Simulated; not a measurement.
# Calculated records

```
! title: Electron–phonon scattering in Ir-Rh-Rh-Rh-Ir stack of (111) layers
! method: DFT PBE, scalar-relativistic, plane waves, PAW; PAW set soft_1
! program: unnamed code
! settings of one run: cutoff 420 eV, 9×9×1 k-mesh, Methfessel-Paxton occupations, smearing width 0.2 eV, 18×18×1 scattering mesh, 3×3×1 q-mesh, PAW set soft 1
! cost: 6 runs, 34 min in all on 4 threads of Arm Neoverse V2, shared host (the runs of this entry)
! notes: Values taken over the cell’s volume include its vacuum. The program’s warnings: symmetry narrowed by fft grid. The resistivity is not converged: the component that moves most changes by 14 % between the two finest meshes at 300 K. No spin–orbit coupling, which matters for Ir. The structure is a hand-built model. In the run quoted no mode is imaginary at the wavevectors of the 3×3×1 mesh; wavevectors off that mesh are interpolated. Only scattering by harmonic phonons counts; impurities, grain boundaries and thermal expansion are left out. The structure was built by hand as an ordered model, and its stability against other phases was not tested.
! run: PBE, q 3×3×1, k 9×9×1, scattering 18×18×1
! coupling constant λ: 0.368
! log mean phonon energy ħω_log: 18.3 meV
! states at the Fermi level: 3.10 states/eV/spin/cell
! sheet resistance at 300 K: 64.1 Ω per square
! change between its two finest scattering meshes: λ 5 %, resistivity at 300 K 14 %
! time of that run: 19 min
CELL_PARAMETERS angstrom
2.68021 0.00000 0.00000
-1.34010 2.32113 0.00000
0.00000 0.00000 41.35144
ATOMIC_POSITIONS crystal
Ir 0.00000 0.00000 0.13209
Rh 0.33333 0.66667 0.18529
Rh 0.66667 0.33333 0.23912
Rh 0.00000 0.00000 0.29294
Ir 0.33333 0.66667 0.34615
```

[Logs are printed without paths, hosts, clocks, repeated set-up lines and the standing remarks that a program may print on its own settings, such as how far it seeks lower states.]

[Hosts, paths, dates, database ids (printed as entryN), source tags and the programs' standing remarks are cut or masked in the printed files.]
